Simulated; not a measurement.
# Quasiparticle gap of PtSe2/PtSe2 (aligned bilayer)

How far does one-shot GW move the PBE gap of PtSe2/PtSe2 (aligned bilayer)?

Calculated with an electronic-structure code; PBE, then G0W0 on it, plane waves, PAW.

**1. The structure**

The cell holds 6 atoms: 2 Pt and 4 Se. Its edges and angles: a = 3.740 Å, b = 3.740 Å, c = 43.900 Å, α = 90.0°, β = 90.0°, γ = 120.0°. It derives from Pt1Se2. Regions: layer 1 (PtSe2), 3 atoms (1 Pt and 2 Se); layer 2 (PtSe2), 3 atoms (1 Pt and 2 Se). Vacuum lies along c.

The start is a generated structure, not a measured one. At the settings of the band run the largest force is still 0.09 eV/Å. Spin-orbit coupling is left out unless a step names it. The Coulomb interaction is cut off across the vacuum.

**2. Relaxation**

The structure is relaxed first.

This step: DFT, PBE-D3(BJ), plane waves, PAW; PAW set soft_1.

Input file input.yaml:

```yaml
crystal:
  lattice:
    - [3.74, 0.0, 0.0]
    - [-1.87, 3.2389350102, 0.0]
    - [0.0, 0.0, 43.9]
  atoms:
    - { symbol: Pt, position: [0.0, 0.0, 0.4348519362] }
    - { symbol: Se, position: [0.3333333333, 0.6666666667, 0.4646924829] }
    - { symbol: Se, position: [0.6666666667, 0.3333333333, 0.4050113895] }
    - { symbol: Pt, position: [0.0, 0.0, 0.5651480638] }
    - { symbol: Se, position: [0.6666666667, 0.3333333333, 0.5949886105] }
    - { symbol: Se, position: [0.3333333333, 0.6666666667, 0.5353075171] }
  periodic: [true, true, false]
kpoints:
  mp_grid: { grid: [6, 6, 1] }
hamiltonian:
  xc: pbe
  dispersion: d3bj
  pseudopotentials: { kind: paw, paw: { folder: soft_1 } }
scf:
  occupations: { method: fermi_dirac, width: 0.02 }
relax:
  f_tol: 0.01
  max_steps: 100
```

The run is started by

```console
> dft run input.yaml --threads 32 --pin off --max-ram 82944MiB --backend cuda --events-out ev --progress --plain --runs-dir out --devices 1 --max-vram 78GiB
```

Numbers of over 12 decimals in the logs are rounded to 6 here.

The log of the run:

```text
The last accepted step is kept in <dir> (removed where the run ends without a failure and the disk answers)
GPUs: using 1 of 1 available (devices: 1).
Engine: dft, aarch64-unknown-linux-gnu
Pseudopotentials: kind: paw
Pseudopotential: Pt, paw, valence charge 18, recommended cutoff 420 eV (normal), soft_1/Pt.paw
Pseudopotential: Se, paw, valence charge 16, recommended cutoff 420 eV (normal), soft_1/Se.paw
Functional definition: PBE
  parameter kappa = 0.804
  parameter beta = 0.066725
  exchange = pbe_x(kappa = kappa, mu = beta*pi^2/3)
  correlation = pbe_c(beta = beta)
[...]
Crystal: 6 atoms, lattice volume = 531.788 Å³
Basis set: ecut = 420 eV, 10467 PW (Γ), exchange–correlation on 50×50×600 points (8 copies of the dense FFT grid, shifted against one another)
Bands: 60, of which v1, the nominal top of the filled ones, is band 50 counted from 1 (49 counted from 0)
Symmetry: 12 space group operations
Space group: P-6m2 (ITA 187), of the structure as read, at distance tolerance 8.1e-5 Å
k-points: 7 of 36 (time reversal used)
Non-local potential: Pt, projectors of the file, l = 0: 3, l = 1: 2, l = 2: 2, l = 3: 1
Non-local potential: Se, projectors of the file, l = 0: 2, l = 1: 2, l = 2: 3, l = 3: 1
PAW form: soft (Blöchl's): semilocal exchange-correlation on the pseudo side does not see the compensation charge
PAW one-centre angular grid: Pt, 590 points (default); XC on 64 Gauss nodes
PAW one-centre angular grid: Se, 590 points (default); XC on 64 Gauss nodes
Initial density: superposition of atomic densities (neutral atoms: chi_scale 0, normalization atom)
Initial wavefunctions: pseudopotential atomic-orbital guess
[...]
Functional: x = pbe(κ = 0.804, μ = 0.219515), c = pbe(β = 0.066725)
SCF iter   1: F=—  HF=-46931.589111 eV  |F-HF|=—  |Δ(HF+E_count)|=         —  Δρ=3.86e-2  dr2=8.75e0  ethr=3.10e-3  ⟨swp⟩=12.7  Hψ=2123  notcnv=0
preconditioner: auto → Resta (q_TF=auto, 2.065 Å⁻¹)  ε∞=2.3  [insulator: Δε(μ)=1.035 eV  Ē_g=9.369 eV  σ=0.020 eV  W_gap=1.00  n_scr=82 (ndim 8)  ℏωp=10.7 eV  f_vac=0.730  D(μ)=0.00/eV (n_scr^D=0)  ε∞_Penn≈2.3  vacuum switching on, ρ_ref=6.4e-3 e/Å³]
SCF iter   2: F=—  HF=-46930.991976 eV  |F-HF|=—  |Δ(HF+E_count)|=   5.97e-1  Δρ=2.21e-2  dr2=5.20e0  ethr=3.10e-3  ⟨swp⟩=4.0  Hψ=1046  notcnv=0  defer=36
[...]
SCF iter   8: F=-46930.014358 eV  HF=-46930.014355 eV  |F-HF|=2.69e-6  |Δ(HF+E_count)|=   1.13e-5  Δρ=1.90e-5  dr2=2.04e-6  ethr=2.50e-9  ⟨swp⟩=5.7  Hψ=2251  notcnv=0
SCF 1 converged in 8 iterations: F = -46930.014358 eV  dr2 = 2.04e-6
  greatest PAW one-centre occupation: 1.000 electrons in one spin orbital (limit 2), on the Pt atom at site 3 (counted from 0), in its partial waves of l = 0
relax step   1: F+E_penalty+E_count = -46930.01435802 eV  Δ(F+E_penalty+E_count) = +0.000e0 eV  max|allowed force component| = 4.906e-1 eV/Å  Δτ_max = 0.0000 Å  (8 SCF iters, dr2 threshold 2.50e-6 eV, accepted)
[...]
relax step   2: F+E_penalty+E_count = -46930.08680652 eV  Δ(F+E_penalty+E_count) = -7.245e-2 eV  max|allowed force component| = 3.461e-1 eV/Å  Δτ_max = 0.1982 Å  (9 SCF iters, dr2 threshold 1.50e-5 eV, accepted)
[...]
relax step   3: F+E_penalty+E_count = -46930.10347096 eV  Δ(F+E_penalty+E_count) = -1.666e-2 eV  max|allowed force component| = 2.052e-1 eV/Å  Δτ_max = 0.1378 Å  (7 SCF iters, dr2 threshold 7.49e-6 eV, accepted)
[...]
relax step   4: F+E_penalty+E_count = -46930.10966011 eV  Δ(F+E_penalty+E_count) = -6.189e-3 eV  max|allowed force component| = 3.207e-2 eV/Å  Δτ_max = 0.0189 Å  (5 SCF iters, dr2 threshold 1.48e-5 eV, accepted)
[...]
relax step   5: F+E_penalty+E_count = -46930.10982695 eV  Δ(F+E_penalty+E_count) = -1.668e-4 eV  max|allowed force component| = 8.024e-4 eV/Å  Δτ_max = 0.0105 Å  (7 SCF iters, accepted)
SCF converged after 7 iterations
Free energy (F): -46930.109827 eV
Harris-Foulkes:  -46930.109827 eV  (|F-HF|=1.65e-8)
Internal energy: -46930.109827 eV  (E = F + TS)
E sigma→0 (E₀):  -46930.109827 eV
Fermi energy:    -4.760826 eV
--- Per-component energies (eV) ---
  E_band       = -3696.469653
  E_kinetic    = 1632.378746
  E_local      = -552618.279311  (includes V_loc(G=0)·N_el)
  E_nonlocal   = -1008.921362
  E_hartree    = 275295.621004
  E_xc         = -804.080827
  E_vxc        = -902.918063  (∫ρ·V_xc dr)
  E_paw        = -27488.926507  (= ΣΔE_a)
  E_vpaw       = -1390.068538  (= ΣTr[D̂ρ^β])
  E_aug_tail   = 0.000762  (compensation charges beyond the density's cutoff)
  E_ewald      = 258064.108825
  E_disp       = -2.011156  (pairwise vdW)
  E_smearing   = -0.000000  (= −TS)
  E_closure    = -0.000000  (closes the sum)
  Σ components = -46930.109827   (vs F -46930.109827, Δ=0.00e0)
--- Forces (eV/Å), atoms counted from 1 ---
  atom   1  Pt     0.00000000    -0.00000000     0.00080240
  atom   2  Se    -0.00000000    -0.00000000    -0.00007575
  atom   3  Se     0.00000000     0.00000000     0.00040362
  atom   4  Pt     0.00000000    -0.00000000    -0.00080240
  atom   5  Se    -0.00000000     0.00000000    -0.00040362
  atom   6  Se    -0.00000000    -0.00000000     0.00007575
  max |Σ_I F_I| component: 5.78e-18 eV/Å
--- Relaxed structure (5 steps of the walk, 5 accepted, 0 SCFs on fresh bases) ---
  F+E_penalty+E_count = -46930.10982695 eV   max|allowed force component| = 8.024e-4 eV/Å
  cell:  # Å, volume = 531.7878 Å³
    - [3.740000, 0.0, 0.0]
    - [-1.870000, 3.238935, 0.0]
    - [0.0, 0.0, 43.9]
  atoms:
    - { symbol: Pt, position: [0, 0, 0.429226] }
    - { symbol: Se, position: [0.333333, 0.666667, 0.458881] }
    - { symbol: Se, position: [0.666667, 0.333333, 0.399464] }
    - { symbol: Pt, position: [0, 0, 0.570774] }
    - { symbol: Se, position: [0.666667, 0.333333, 0.600536] }
    - { symbol: Se, position: [0.333333, 0.666667, 0.541119] }
```

Wall time 3.1 s (1 × NVIDIA GB200 (shared by 2 runs) with 32 threads of Arm Neoverse V2, shared host); peak memory 1.1 GiB.

The steps of the relaxation:

```tsv
step	energy less that of the first step (eV)	largest force component (eV/Å)
1	0.0000	0.4906
2	-0.0724	0.3461
3	-0.0891	0.2052
4	-0.0953	0.0321
5	-0.0955	0.0008
```

The run keeps the 12 symmetry operations that it works with, so distortions that break them were not tested.

The atoms that moved most (Å):

```tsv
atom	dx	dy	dz	length
Se2	0.000	0.000	-0.255	0.255
Se6	0.000	0.000	0.255	0.255
Pt4	0.000	0.000	0.247	0.247
Pt1	0.000	0.000	-0.247	0.247
Se3	0.000	0.000	-0.244	0.244
Se5	0.000	0.000	0.244	0.244
```

The relaxed structure:

```xyz
6
Lattice="3.7400 0.0000 0.0000 -1.8700 3.2389 0.0000 0.0000 0.0000 43.9000" Properties=species:S:1:pos:R:3
Pt    0.0000    0.0000   18.8430
Se    0.0000    2.1593   20.1449
Se    1.8700    1.0796   17.5365
Pt    0.0000    0.0000   25.0570
Se    1.8700    1.0796   26.3635
Se    0.0000    2.1593   23.7551
```

**3. Bands along the symmetry lines**

Levels along a band path and on the mesh show where this functional puts the band edges.

This step: DFT, PBE, plane waves, PAW; PAW set soft_1.

The cell differs from the one that the last finished run ended in (c 43.900 → 40.900 Å).

Input file input.yaml:

```yaml
crystal:
  lattice:
    - [3.74, 0.0, 0.0]
    - [-1.87, 3.2389350102, 0.0]
    - [0.0, 0.0, 40.9]
  atoms:
    - { symbol: Pt, position: [0.0, 0.0, 0.4240343687] }
    - { symbol: Se, position: [0.3333333333, 0.6666666667, 0.4558646416] }
    - { symbol: Se, position: [0.6666666667, 0.3333333333, 0.3920899919] }
    - { symbol: Pt, position: [0.0, 0.0, 0.5759656313] }
    - { symbol: Se, position: [0.6666666667, 0.3333333333, 0.6079100081] }
    - { symbol: Se, position: [0.3333333333, 0.6666666667, 0.5441353584] }
  periodic: [true, true, false]
kpoints:
  mp_grid: { grid: [6, 6, 1] }
  band_path:
    path:
      - [0, 0, 0]
      - [0.5, 0, 0]
      - [0.3333333333333, 0.3333333333333, 0]
      - [0, 0, 0]
    npoints: 10
hamiltonian:
  xc: pbe
  pseudopotentials: { kind: paw, paw: { folder: soft_1 } }
scf:
  occupations: { method: fermi_dirac, width: 0.02 }
  n_extra_bands: 6
output:
  eigenvalues: true
  forces: true
  stress: true
```

The log of the run:

```text
[...]
GPUs: using 1 of 1 available (devices: 1).
[...]
device memory: the entry about to start is reckoned to put 12.9 GiB on a device that reports 103.6 GiB free (of which the cap on the GPU budget leaves the run 78.0 GiB)
GPU FFT provider: cuFFT
GPU libraries: cuBLAS 13.8.1, cuFFT 12.4.0, cuSOLVER 12.3.2
GPU matrix products: emulated (plane waves: as basis.precision tells), large ones in fixed point in workspaces of 1.00 GiB
Crystal: 6 atoms, lattice volume = 495.447 Å³
Basis set: ecut = 420 eV, 9737 PW (Γ), exchange–correlation on 50×50×576 points (8 copies of the dense FFT grid, shifted against one another)
Bands: 56, of which v1, the nominal top of the filled ones, is band 50 counted from 1 (49 counted from 0)
Symmetry: 12 space group operations
[...]
k-points: 7 of 36 (time reversal used)
[...]
GPU buffer pool allocated for 180000 grid points (all kernels)
GPU transforms: local potential and band sums: pruned to the plane-wave sphere, on 25×25×288
[...]
SCF iter   1: F=—  HF=-46929.712381 eV  |F-HF|=—  |Δ(HF+E_count)|=         —  Δρ=4.05e-2  dr2=8.97e0  ethr=3.10e-3  ⟨swp⟩=11.4  Hψ=1968  notcnv=0
[...]
SCF iter  10: F=-46928.098674 eV  HF=-46928.098674 eV  |F-HF|=1.14e-7  |Δ(HF+E_count)|=   3.12e-7  Δρ=1.62e-6  dr2=3.22e-8  ethr=1.00e-10  ⟨swp⟩=16.0  Hψ=2704  notcnv=0
SCF 1 converged in 10 iterations: F = -46928.098674 eV  dr2 = 3.22e-8
[...]
NSCF: frozen V_eff on 31 k-points, pencils in batches of 32, up to order 248
SCF converged after 10 iterations
Free energy (F): -46928.098674 eV
[...]
Internal energy: -46928.098674 eV  (E = F + TS)
E sigma→0 (E₀):  -46928.098674 eV
Fermi energy:    -4.761121 eV
[...]
--- Forces (eV/Å), atoms counted from 1 ---
  atom   1  Pt    -0.00000000    -0.00000000    -0.05342216
  atom   2  Se     0.00000000    -0.00000000    -0.02237788
  atom   3  Se     0.00000000     0.00000000    -0.08692791
  atom   4  Pt     0.00000000    -0.00000000     0.05342216
  atom   5  Se     0.00000000     0.00000000     0.08692791
  atom   6  Se    -0.00000000    -0.00000000     0.02237788
  max |Σ_I F_I| component: 6.94e-18 eV/Å
--- 2D stress c σ (N/m, compression-positive) ---
        1.254210       0.000000       0.000000
        0.000000       1.254210       0.000000
        0.000000       0.000000       0.000000
  P = ½ c Tr σ = 1.2542 N/m
--- Band table (eV; the first three rows and the last of 7) ---
  k-point 0: bands = [... 46 lower, -5.7830, -5.7701, -5.7187, -5.7187, -2.8180, -2.8180, -2.7157, -2.7157, ... 2 higher]
  k-point 1: bands = [... 46 lower, -5.8940, -5.8520, -5.7922, -5.3497, -4.1611, -3.9456, -3.1320, -3.0264, ... 2 higher]
  k-point 2: bands = [... 46 lower, -6.6111, -6.5638, -6.4829, -6.0260, -4.1540, -3.6324, -3.1851, -3.0605, ... 2 higher]
  k-point 6: bands = [... 46 lower, -6.8871, -6.7050, -6.6707, -6.4830, -4.0902, -4.0849, -3.7606, -3.7023, ... 2 higher]
```

It took 2.5 s on 1 × NVIDIA GB200 (shared by 2 runs) with 32 threads; peak memory 1.1 GiB; 7.6 s of CPU time.

In the SCF lines HF is the Harris–Foulkes energy and dr2 the Hartree energy of the density residual, in eV; the loop may stop once dr2 is under the threshold and the program's other checks hold. Hψ counts applications of the Hamiltonian.

This step gave:

```
filled bands                    : 50
gap                             : 0.8237 eV
valence top at                  : k = (0.100, 0.100, 0.000)
conduction bottom at            : k = (0.250, 0.000, 0.000)
least direct gap                : 1.001 eV
cell height                     : 40.9 Å
thickness between outer atoms   : 8.827 Å
ionisation potential (top face) : 5.325 eV
electron affinity (top face)    : 4.501 eV
```

Over mesh and path the gap is 0.824 eV, from k = (0.100, 0.100, 0.000) to k = (0.250, 0.000, 0.000). The least direct gap found is 1.001 eV, at k = (0.200, 0.000, 0.000). On the 6×6×1 mesh alone the same run gives 1.189 eV, so that mesh misses an edge of PBE: 1.189 − 0.824 = +0.365 eV.

Electronic bands along the path, in eV, zero at the top of the highest nominally filled band:

```tsv
point	band 47	band 48	band 49	band 50	band 51	band 52	band 53	band 54
Γ	-0.46	-0.45	-0.39	-0.39	2.51	2.51	2.61	2.61
halfway	-0.82	-0.81	-0.75	-0.29	0.82	1.28	2.10	2.21
M	-2.26	-2.21	-1.99	-1.50	1.77	2.24	2.24	2.38
halfway	-1.81	-1.47	-1.41	-1.21	1.43	1.64	1.68	2.06
K	-1.56	-1.38	-1.35	-1.16	1.23	1.24	1.56	1.62
halfway	-1.20	-0.98	-0.61	-0.17	1.23	1.34	1.46	1.70
Γ	-0.46	-0.45	-0.39	-0.39	2.51	2.51	2.61	2.61
```

[end of part 1 of 2]

[Paths, hosts, dates, memory and timing lines, banners, echoed tables and standing remarks are left out of the program output.]

[Logs are printed without paths, hosts, clocks, repeated set-up lines and the standing remarks that a program may print on its own settings, such as how far it seeks lower states.]

[Runs of the session that timed out or met a known fault of the program may be left out.]

[Cells called generated may have been cut or substituted from an entry of the Crystallography Open Database or the Materials Project.]

[Hosts, paths, dates, database ids (printed as entryN), source tags and the programs' standing remarks are cut or masked in the printed files.]
